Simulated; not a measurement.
## Ionisation potential and electron affinity of CF (chair-type functionalised monolayer)

Wanted: ionisation potential and electron affinity of CF (chair-type functionalised monolayer) from density functionals and G0W0.

Program: an electronic-structure code. Level of theory: density functionals and G0W0, plane waves, PAW, Coulomb interaction cut off across the vacuum. Results are calculated unless marked as measured.

**1. Set-up**

The cell holds 4 atoms: 2 C and 2 F. Its edges and angles: a = 2.606 Å, b = 2.606 Å, c = 29.700 Å, α = 90.0°, β = 90.0°, γ = 120.0°. Vacuum lies along c.

The structure was relaxed with PBE. The runs that relaxed it are not among those shown. The Coulomb interaction is cut off across the vacuum.

**2. PBE, 9×9×1 mesh**

Levels along a band path, at the cheap level, show where the edges lie and whether the meshes to come will hold them.

This step: DFT, PBE, plane waves, PAW; PAW set soft_1.

input.yaml

```yaml
crystal:
  lattice:
    - [2.6060243883, 0.0, 0.0]
    - [-1.3030121942, 2.2568833232, 0.0]
    - [0.0, 0.0, 29.7]
  atoms:
    - { symbol: C, position: [0.3333333333, 0.6666666667, 0.5082879052] }
    - { symbol: C, position: [0.6666666667, 0.3333333333, 0.4917120948] }
    - { symbol: F, position: [0.3333333333, 0.6666666667, 0.554508007] }
    - { symbol: F, position: [0.6666666667, 0.3333333333, 0.445491993] }
  periodic: [true, true, false]
kpoints:
  mp_grid: { grid: [9, 9, 1] }
  band_path:
    path:
      - [0, 0, 0]
      - [0.5, 0, 0]
      - [0.3333333333333, 0.3333333333333, 0]
      - [0, 0, 0]
    npoints: 10
hamiltonian:
  xc: pbe
  pseudopotentials: { kind: paw, paw: { folder: soft_1 } }
scf:
  occupations: { method: fermi_dirac, width: 0.02 }
  n_extra_bands: 5
output:
  eigenvalues: true
  write_density: true
  write_potential: true
  elf: true
  volumetric_format: npy
```

Launch:

```
$ dft run input.yaml --threads 3 --pin off --max-ram 92160MiB --backend cuda --events-out ev --progress --plain --runs-dir out --devices 1 --max-vram 13GiB
```

Numbers of over 12 decimals in the logs are rounded to 6 here.

What it wrote:

```text
scf.n_extra_bands = 5 over 11 filled bands (N_el = 22.0): the run solves 16 bands
GPUs: using 1 of 1 available (devices: 1).
Engine: dft, x86_64-unknown-linux-gnu
Pseudopotentials: kind: paw
Pseudopotential: C, paw, valence charge 4, recommended cutoff 420 eV (normal), soft_1/C.paw
Pseudopotential: F, paw, valence charge 7, recommended cutoff 420 eV (normal), soft_1/F.paw
Functional definition: PBE
  parameter kappa = 0.804
  parameter beta = 0.066725
  exchange = pbe_x(kappa = kappa, mu = beta*pi^2/3)
  correlation = pbe_c(beta = beta)
device memory: the entry about to start is reckoned to put 1.1 GiB on a device that reports 43.7 GiB free (of which the cap on the GPU budget leaves the run 13.0 GiB)
GPU FFT provider: cuFFT
GPU libraries: cuBLAS 13.8.2, cuFFT 12.4.0, cuSOLVER 12.3.4
Crystal: 4 atoms, lattice volume = 174.680 Å³
Basis set: ecut = 420 eV, 3513 PW (Γ)
Bands: 16, of which v1, the nominal top of the filled ones, is band 11 counted from 1 (10 counted from 0)
Symmetry: 12 space group operations
Space group: P-3m1 (ITA 164), of the structure as read, at distance tolerance 5.6e-5 Å
k-points: 12 of 81
Non-local potential: C, projectors of the file, l = 0: 2, l = 1: 2, l = 2: 1
Non-local potential: F, projectors of the file, l = 0: 2, l = 1: 2, l = 2: 1
PAW form: soft (Blöchl's): semilocal exchange-correlation on the pseudo side does not see the compensation charge
PAW one-centre angular grid: C, 110 points (default); XC on 64 Gauss nodes
PAW one-centre angular grid: F, 110 points (default); XC on 64 Gauss nodes
Initial density: superposition of atomic densities (neutral atoms: chi_scale 0, normalization atom)
Initial wavefunctions: pseudopotential atomic-orbital guess
GPU buffer pool allocated for 64800 grid points (all kernels)
GPU transforms: local potential and band sums: pruned to the plane-wave sphere, on 18×18×200
Functional: x = pbe(κ = 0.804, μ = 0.219515), c = pbe(β = 0.066725)
SCF iter   1: F=—  HF=-2117.069745 eV  |F-HF|=—  |Δ(HF+E_count)|=         —  Δρ=5.68e-2  dr2=2.57e0  ethr=3.10e-3  ⟨swp⟩=9.1  Hψ=1480  notcnv=0
preconditioner: auto → Resta (q_TF=auto, 1.932 Å⁻¹)  ε∞=1.5  [insulator: Δε(μ)=3.714 eV  Ē_g=19.271 eV  σ=0.020 eV  W_gap=1.00  n_scr=18 (ndim 8)  ℏωp=13.2 eV  f_vac=0.794  D(μ)=0.00/eV (n_scr^D=0)  ε∞_Penn≈1.5  vacuum switching on, ρ_ref=2.7e-2 e/Å³]
SCF iter   2: F=—  HF=-2116.421671 eV  |F-HF|=—  |Δ(HF+E_count)|=   6.48e-1  Δρ=2.66e-2  dr2=4.75e-1  ethr=3.10e-3  ⟨swp⟩=3.0  Hψ=516  notcnv=0  defer=12
SCF iter   3: F=—  HF=-2116.336264 eV  |F-HF|=—  |Δ(HF+E_count)|=   8.54e-2  Δρ=1.08e-2  dr2=1.13e-1  ethr=2.16e-3  ⟨swp⟩=3.5  Hψ=506  notcnv=0  defer=12
SCF iter   4: F=—  HF=-2116.318232 eV  |F-HF|=—  |Δ(HF+E_count)|=   1.80e-2  Δρ=1.42e-3  dr2=1.38e-3  ethr=5.14e-4  ⟨swp⟩=3.6  Hψ=528  notcnv=0  defer=12
SCF iter   5: F=—  HF=-2116.318568 eV  |F-HF|=—  |Δ(HF+E_count)|=   3.36e-4  Δρ=2.41e-4  dr2=3.02e-5  ethr=6.29e-6  ⟨swp⟩=3.5  Hψ=480  notcnv=0  defer=12
SCF iter   6: F=—  HF=-2116.318681 eV  |F-HF|=—  |Δ(HF+E_count)|=   1.13e-4  Δρ=5.44e-5  dr2=1.53e-6  ethr=1.37e-7  ⟨swp⟩=3.5  Hψ=437  notcnv=0  defer=12
SCF iter   7: F=-2116.318684 eV  HF=-2116.318684 eV  |F-HF|=6.13e-8  |Δ(HF+E_count)|=   2.76e-6  Δρ=1.02e-5  dr2=8.51e-8  ethr=4.55e-10  ⟨swp⟩=14.8  Hψ=1106  notcnv=0
SCF 1 converged in 7 iterations: F = -2116.318684 eV  dr2 = 8.51e-8
[...]
device memory: the entry about to start is reckoned to put 1.0 GiB on a device that reports 43.7 GiB free (of which the cap on the GPU budget leaves the run 13.0 GiB)
NSCF: frozen V_eff on 31 k-points, pencils in batches of 32, up to order 72
WARN: The output density's exchange-correlation potential varies sharply where the density is thin. Do not read a vacuum level from v_tot or v_xc, or from such a field of the output density. On a cell that repeats whose density bears no net charge and no dipole along the vacuum's axis use v_es (v_loc + v_h of the components); under efield.dipole_correction with no amplitude use v_es + v_field, which holds any externa [...]
SCF converged after 7 iterations
Free energy (F): -2116.318684 eV
Harris-Foulkes:  -2116.318684 eV  (|F-HF|=6.13e-8)
Internal energy: -2116.318684 eV  (E = F + TS)
E sigma→0 (E₀):  -2116.318684 eV
Fermi energy:    -6.104880 eV
--- Per-component energies (eV) ---
  E_band       = -382.028551
  E_kinetic    = 568.524208
  E_local      = -44929.017523  (includes V_loc(G=0)·N_el)
  E_nonlocal   = 219.966629
  E_hartree    = 22114.986551
  E_xc         = -246.456936
  E_vxc        = -311.484163  (∫ρ·V_xc dr)
  E_paw        = -608.926619  (= ΣΔE_a)
  E_vpaw       = -160.000437  (= ΣTr[D̂ρ^β])
  E_aug_tail   = 0.001464  (compensation charges beyond the density's cutoff)
  E_ewald      = 20764.603542
  E_smearing   = -0.000000  (= −TS)
  E_closure    = -0.000000  (closes the sum)
  Σ components = -2116.318684   (vs F -2116.318684, Δ=0.00e0)
--- Band table (eV; the first three rows and the last of 12) ---
  k-point 0: bands = [... 7 lower, -10.8198, -10.8198, -7.7142, -7.7142, -4.5095, -0.3511, -0.3511, -0.3019, ... 1 higher]
  k-point 1: bands = [... 7 lower, -11.0282, -10.8647, -8.4707, -7.9882, -3.9183, -0.2985 (-0.2986°), 0.0725 (0.0669°), 0.2340, ... 1 higher]
  k-point 2: bands = [... 7 lower, -11.5143, -10.9956, -9.8370, -8.4921, -3.0507, -0.0629 (-0.0629°), 1.0657 (1.0629°), 1.3560, ... 1 higher]
  k-point 11: bands = [... 7 lower, -12.7241, -11.3606, -11.3606, -10.6862, 1.2062, 1.2062, 3.2445, 4.6719, ... 1 higher]
  ° read free of the cell's end (the report's vacuum.weakly_bound_levels)
```

Elapsed: 6.5 s, on 1 × NVIDIA H100 80GB HBM3 (shared by 6 runs) with 3 threads of AMD EPYC 7R13 (Zen 3), shared host; peak memory 0.92 GiB; 5 s of CPU time.

Numbers from this step:

```
filled bands                    : 11
gap                             : 3.205 eV
valence top at                  : Γ
conduction bottom at            : Γ
least direct gap                : 3.205 eV
cell height                     : 29.7 Å
thickness between outer atoms   : 3.238 Å
ionisation potential (top face) : 7.714 eV
electron affinity (top face)    : 4.509 eV
```

The gap is direct, at Γ.

Table of planar mean of the electrostatic potential energy by height above the sheet's middle:

height above the sheet's middle (Å), planar mean of the electrostatic potential energy (eV) and a bar from the least value:
```
     -4.0        0.0 ##############################
     -3.5        0.0 ##############################
     -3.0       -0.1 ##############################
     -2.5       -0.6 #############################
     -2.0       -7.3 ######################
     -1.5      -12.2 ################
     -1.0       -8.7 ####################
     -0.5      -18.1 #########
      0.0      -26.2 
      0.5      -18.1 #########
      1.0       -8.7 ####################
      1.5      -12.2 ################
      2.0       -7.3 ######################
      2.5       -0.6 #############################
      3.0       -0.1 ##############################
      3.5        0.0 ##############################
      4.0        0.0 ##############################
```

**3. r2SCAN, 12×12×1 mesh**

r2SCAN sits between gradient functionals and hybrids in what it does to gaps, at little more than semilocal cost.

This step: DFT, r2SCAN, plane waves, PAW; PAW set soft_1.

input.yaml

```yaml
crystal:
  lattice:
    - [2.6060243883, 0.0, 0.0]
    - [-1.3030121942, 2.2568833232, 0.0]
    - [0.0, 0.0, 29.7]
  atoms:
    - { symbol: C, position: [0.3333333333, 0.6666666667, 0.5082879052] }
    - { symbol: C, position: [0.6666666667, 0.3333333333, 0.4917120948] }
    - { symbol: F, position: [0.3333333333, 0.6666666667, 0.554508007] }
    - { symbol: F, position: [0.6666666667, 0.3333333333, 0.445491993] }
  periodic: [true, true, false]
kpoints:
  mp_grid: { grid: [12, 12, 1] }
  band_path:
    path: [[0.0, 0.0, 0.0], [0.5, 0.0, 0.0], [0.3333333333, 0.3333333333, 0.0]]
    npoints: 1
hamiltonian:
  xc: r2scan
  pseudopotentials: { kind: paw, paw: { folder: soft_1 } }
scf:
  occupations: { method: fixed }
  n_extra_bands: 5
output:
  eigenvalues: true
```

What it wrote:

```text
[...]
GPUs: using 1 of 1 available (devices: 1).
[...]
GPU FFT provider: cuFFT
GPU libraries: cuBLAS 13.8.2, cuFFT 12.4.0, cuSOLVER 12.3.4
Crystal: 4 atoms, lattice volume = 174.680 Å³
Basis set: ecut = 500 eV, 4489 PW (Γ), exchange–correlation on 80×80×900 points (64 copies of the dense FFT grid, shifted against one another)
Bands: 16, of which v1, the nominal top of the filled ones, is band 11 counted from 1 (10 counted from 0)
Symmetry: 12 space group operations
[...]
k-points: 19 of 144
[...]
GPU buffer pool allocated for 90000 grid points (all kernels)
[...]
SCF iter   1: F=—  HF=-2121.083219 eV  |F-HF|=—  |Δ(HF+E_count)|=         —  Δρ=5.70e-2  dr2=2.72e0  dr2_τ=4.47e-1  ethr=3.10e-3  ⟨swp⟩=6.1  Hψ=1835  notcnv=0  defer=53
[...]
SCF iter   7: F=-2120.692930 eV  HF=-2120.692930 eV  |F-HF|=4.57e-8  |Δ(HF+E_count)|=   6.97e-7  Δρ=8.37e-6  dr2=6.26e-8  dr2_τ=5.51e-9  ethr=4.55e-10  ⟨swp⟩=16.6  Hψ=2074  notcnv=0
SCF 1 converged in 7 iterations: F = -2120.692930 eV  dr2 = 6.26e-8
[...]
NSCF: frozen V_eff on 3 k-points
SCF converged after 7 iterations
Free energy (F): -2120.692930 eV
[...]
Internal energy: -2120.692930 eV  (E = F + TS)
E sigma→0 (E₀):  -2120.692930 eV
Fermi energy:    -8.040801 eV
[...]
--- Band table (eV; the first three rows and the last of 19) ---
  k-point 0: bands = [... 7 lower, -11.4655, -11.4655, -8.0408, -8.0408, -4.3692, -0.1443, -0.1443, 0.0594, ... 1 higher]
  k-point 1: bands = [... 7 lower, -11.5835, -11.4914, -8.5540, -8.2249, -3.9821, -0.0867 (-0.0869°), 0.2698 (0.2013°), 0.3353, ... 1 higher]
  k-point 2: bands = [... 7 lower, -11.8943, -11.5701, -9.6141, -8.6303, -3.2772, 0.0409 (0.0409°), 0.8659 (0.8091°), 0.9851, ... 1 higher]
  k-point 18: bands = [... 7 lower, -13.3733, -11.9719, -11.9719, -11.2565, 1.6265, 1.6265, 3.7025, 5.2057, ... 1 higher]
  ° read free of the cell's end (the report's vacuum.weakly_bound_levels)
```

The job ended after 18 s (1 × NVIDIA H100 80GB HBM3 (shared by 6 runs) with 3 threads; peak memory 1.1 GiB; 12 s of CPU time).

This step gave:

```yaml
gap: 3.672 eV
valence_top_at: Γ
conduction_bottom_at: Γ
least_direct_gap: 3.672 eV
cell_height: 29.70 Å
thickness_between_outer_atoms: 3.238 Å
ionisation_potential_top_face: 8.041 eV
electron_affinity_top_face: 4.369 eV
```

The gap stands +0.47 eV against PBE.

**4. HSE06, 9×9×1 mesh**

The screened hybrid is the usual rung above semilocal functionals: a quarter of exact exchange, cut off beyond a few ångström.

This step: DFT, HSE06, plane waves, PAW; PAW set soft_1.

input.yaml: that of step 3 with these lines changed.

```diff
@@ -12,3 +12,3 @@
 kpoints:
-  mp_grid: { grid: [12, 12, 1] }
+  mp_grid: { grid: [9, 9, 1] }
   band_path:
@@ -17,3 +17,3 @@
 hamiltonian:
-  xc: r2scan
+  xc: hse06
   pseudopotentials: { kind: paw, paw: { folder: soft_1 } }
@@ -22,2 +22,3 @@
   n_extra_bands: 5
+  convergence: { dr2_threshold: 1.0e-10 }
 output:
```

What it wrote:

```text
[...]
GPUs: using 1 of 1 available (devices: 1).
[...]
davidson cushion auto → on  (no smearing: the cushion is to keep the highest requested band from converging to the state above it; pin scf.eigensolver.cushion to override)
[...]
GPU FFT provider: cuFFT
GPU libraries: cuBLAS 13.8.2, cuFFT 12.4.0, cuSOLVER 12.3.4
Crystal: 4 atoms, lattice volume = 174.680 Å³
Basis set: ecut = 420 eV, 3513 PW (Γ)
[...]
k-point 0: bands = [... 7 lower, -12.7434, -12.7434, -8.9131, -8.9131, -3.9676, -0.1678, -0.0765, 0.2831, ... 1 higher]
  k-point 1: bands = [... 7 lower, -12.9428, -12.7951, -9.8072, -9.2456, -3.3431, 0.1302, 0.2489, 0.4782, ... 1 higher]
  k-point 2: bands = [... 7 lower, -13.3898, -12.9396, -11.4223, -9.8720, -2.4454, 0.5383, 1.2429, 1.4947, ... 1 higher]
  k-point 11: bands = [... 7 lower, -14.7338, -13.1846, -13.1846, -12.4480, 2.2789, 2.2789, 4.0259, 5.8058, ... 1 higher]
  the weakly bound empty levels are not read free of the cell's end (exact_exchange)
[key lines of the parts left out:]
Free energy (F): -2115.960250 eV
Fermi energy:    -8.913099 eV
```

It took 25 s on 1 × NVIDIA H100 80GB HBM3 (shared by 6 runs) with 3 threads; peak memory 1.5 GiB; 21 s of CPU time.

Numbers from this step:

| Property | Result |
| --- | --- |
| gap | 4.946 eV |
| valence top at | Γ |
| conduction bottom at | Γ |
| least direct gap | 4.946 eV |
| ionisation potential (top face) | 8.913 eV |
| electron affinity (top face) | 3.968 eV |

The gap stands +1.74 eV against PBE.

**5. PBE0, 9×9×1 mesh**

PBE0 differs from HSE06 by long-range exchange, so the pair shows what that tail is worth.

This step: DFT, PBE0, plane waves, PAW; PAW set soft_1.

input.yaml: that of step 4 with these lines changed.

```diff
@@ -17,3 +17,3 @@
 hamiltonian:
-  xc: hse06
+  xc: pbe0
   pseudopotentials: { kind: paw, paw: { folder: soft_1 } }
@@ -22,3 +22,2 @@
   n_extra_bands: 5
-  convergence: { dr2_threshold: 1.0e-10 }
 output:
```

What it wrote:

```text
[...]
GPUs: using 1 of 1 available (devices: 1).
[...]
GPU FFT provider: cuFFT
GPU libraries: cuBLAS 13.8.2, cuFFT 12.4.0, cuSOLVER 12.3.4
Crystal: 4 atoms, lattice volume = 174.680 Å³
Basis set: ecut = 420 eV, 3513 PW (Γ)
Bands: 16, of which v1, the nominal top of the filled ones, is band 11 counted from 1 (10 counted from 0)
Symmetry: 12 space group operations
[...]
k-points: 12 of 81
[...]
k-point 0: bands = [... 7 lower, -13.1597, -13.1597, -9.3104, -9.3104, -3.6016, -0.0298, 0.0370, 0.6568, ... 1 higher]
  k-point 1: bands = [... 7 lower, -13.3597, -13.2116, -10.2134, -9.6463, -2.9723, 0.3071, 0.3886, 0.7565, ... 1 higher]
  k-point 2: bands = [... 7 lower, -13.8074, -13.3568, -11.8390, -10.2783, -2.0702, 0.8887, 1.3987, 1.6057, ... 1 higher]
  k-point 11: bands = [... 7 lower, -15.1599, -13.6033, -13.6033, -12.8674, 2.6701, 2.6701, 4.4073, 6.2024, ... 1 higher]
  the weakly bound empty levels are not read free of the cell's end (exact_exchange)
[key lines of the parts left out:]
Free energy (F): -2116.281154 eV
Fermi energy:    -9.310383 eV
```

Run time: 28 s. Hardware: 1 × NVIDIA H100 80GB HBM3 (shared by 6 runs) with 3 threads; peak memory 1.5 GiB; 24 s of CPU time.

Numbers from this step:

```yaml
gap: 5.709 eV
valence_top_at: Γ
conduction_bottom_at: Γ
least_direct_gap: 5.709 eV
ionisation_potential_top_face: 9.310 eV
electron_affinity_top_face: 3.602 eV
```

The gap stands +2.50 eV against PBE.

**6. G0W0@PBE, 86 bands, 9×9×1 mesh**

G0W0 replaces the xc potential by the self-energy, built once from these orbitals. Only a window of levels is corrected, while the sums run over the empty bands that the input names. This step takes PAW set soft_1 files.

This step: G0W0 on PBE, plane waves, PAW; PAW set soft_1.

input.yaml: that of step 5 with these lines changed.

```diff
@@ -13,7 +13,4 @@
   mp_grid: { grid: [9, 9, 1] }
-  band_path:
-    path: [[0.0, 0.0, 0.0], [0.5, 0.0, 0.0], [0.3333333333, 0.3333333333, 0.0]]
-    npoints: 1
 hamiltonian:
-  xc: pbe0
+  xc: pbe
   pseudopotentials: { kind: paw, paw: { folder: soft_1 } }
@@ -21,4 +18,7 @@
   occupations: { method: fixed }
-  n_extra_bands: 5
-output:
-  eigenvalues: true
+gw:
+  n_empty_bands: 75
+  ecut_chi: 33.0
+  qp_bands: [v2, c2]
+  qp_kpoints: band_edges
+  screening: { model: contour_deformation }
```

What it wrote:

```text
GPUs: using 1 of 1 available (devices: 1).
[...]
GPU FFT provider: cuFFT
GPU libraries: cuBLAS 13.8.2, cuFFT 12.4.0, cuSOLVER 12.3.4
Crystal: 4 atoms, lattice volume = 174.680 Å³
Basis set: ecut = 420 eV, 3513 PW (Γ)
Bands: 15, of which v1, the nominal top of the filled ones, is band 11 counted from 1 (10 counted from 0)
Symmetry: 12 space group operations
[...]
k-points: 12 of 81
[...]
5    13      0.1814    -8.9014    -3.4303   -15.0455  0.8553     2.9723     2.8952  root
    11    10    -11.3607   -30.6662     4.8979   -22.8718  0.8201   -14.4038   -14.2572  root ?
    11    11    -10.6863   -29.6636     4.6475   -22.2279  0.8240   -13.5990   -13.4744  root ?
    11    12      1.2059   -11.8864    -4.4909   -19.8063  0.8288     4.7355     4.6349  root ?
    11    13      1.2059   -11.8864    -4.4909   -19.8063  0.8288     4.7355     4.6349  root ?
[key lines of the parts left out:]
SCF converged after 8 iterations
Free energy (F): -2116.318684 eV
Fermi energy:    -7.714397 eV
```

It took 20 s on 1 × NVIDIA H100 80GB HBM3 (shared by 6 runs) with 3 threads; peak memory 1.1 GiB.

Numbers from this step:

```
bands summed                                 : 86
plane waves in the screening matrix          : 81
G0W0 gap on the mesh                         : 7.083 eV
k of the valence top                         : 0, 0, 0
k of the conduction bottom                   : 0, 0, 0
starting gap on the mesh                     : 3.205 eV
least direct G0W0 gap on the computed points : 7.083 eV
```

The gap on the mesh goes from 3.20 eV to 7.08 eV, a correction of +3.88 eV. Between the two edge states, bare exchange in place of the xc potential would open the gap by 10.10 eV, and correlation takes back 6.22 eV.

[end of part 1 of 2]

[Paths, hosts, dates, memory and timing lines, banners, echoed tables and standing remarks are left out of the program output.]

[Logs are printed without paths, hosts, clocks, repeated set-up lines and the standing remarks that a program may print on its own settings, such as how far it seeks lower states.]

[Runs of the session that timed out or met a known fault of the program may be left out.]

[Cells called generated may have been cut or substituted from an entry of the Crystallography Open Database or the Materials Project.]

[Hosts, paths, dates, database ids (printed as entryN), source tags and the programs' standing remarks are cut or masked in the printed files.]
